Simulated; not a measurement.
Computed results, one entry a study.

```xyz
1
Lattice="7.500 0.000 0.000 0.000 7.500 0.000 0.000 0.000 2.443" Properties=species:S:1:pos:R:3 subject="linear Ta chain under tension and compression" method="DFT RPBE, plane waves, PAW; relaxation of a chain's period (and 1 further level or step)" program="unnamed code" settings_of_one_run="cutoff 420 eV, 1×1×26 k-mesh, Fermi-Dirac occupations, smearing width 0.05 eV, collinear spin, starting moments 2 μB" cost="11 runs, 2.6 min in all on 4 threads of Intel Xeon 6975P-C (Granite Rapids), shared host (the runs of this entry)" notes="The run is spin-polarised, with a total moment of 1.18 μB a cell (absolute 1.18). Values taken over the cell’s volume include its vacuum. Spin-orbit coupling is left out. Spin-orbit coupling is left out, which matters for the bands of heavy atoms. No search over magnetic orders was made; another may lie lower. For the perfect chain only parallel moments were started; its antiparallel and spiral orders were not tested. The lead’s cell of one atom keeps the chain straight and evenly spaced; a zigzag or dimerised form may lie lower." relaxed_cell_length="2.443 Å" conductance_at_period_x_0p88="6.00 G₀" conductance_at_period_x_1p0="5.00 G₀" conductance_at_period_x_1p13="5.00 G₀" conductance_at_period_x_1p3="2.99 G₀" absolute_moment_at_period_x_0p88="0 μB" absolute_moment_at_period_x_1p0="1.16 μB" absolute_moment_at_period_x_1p3="3.70 μB"
Ta    3.750    3.750    0.000
```

[Logs are printed without paths, hosts, clocks, repeated set-up lines and the standing remarks that a program may print on its own settings, such as how far it seeks lower states.]

[Hosts, paths, dates, database ids (printed as entryN), source tags and the programs' standing remarks are cut or masked in the printed files.]
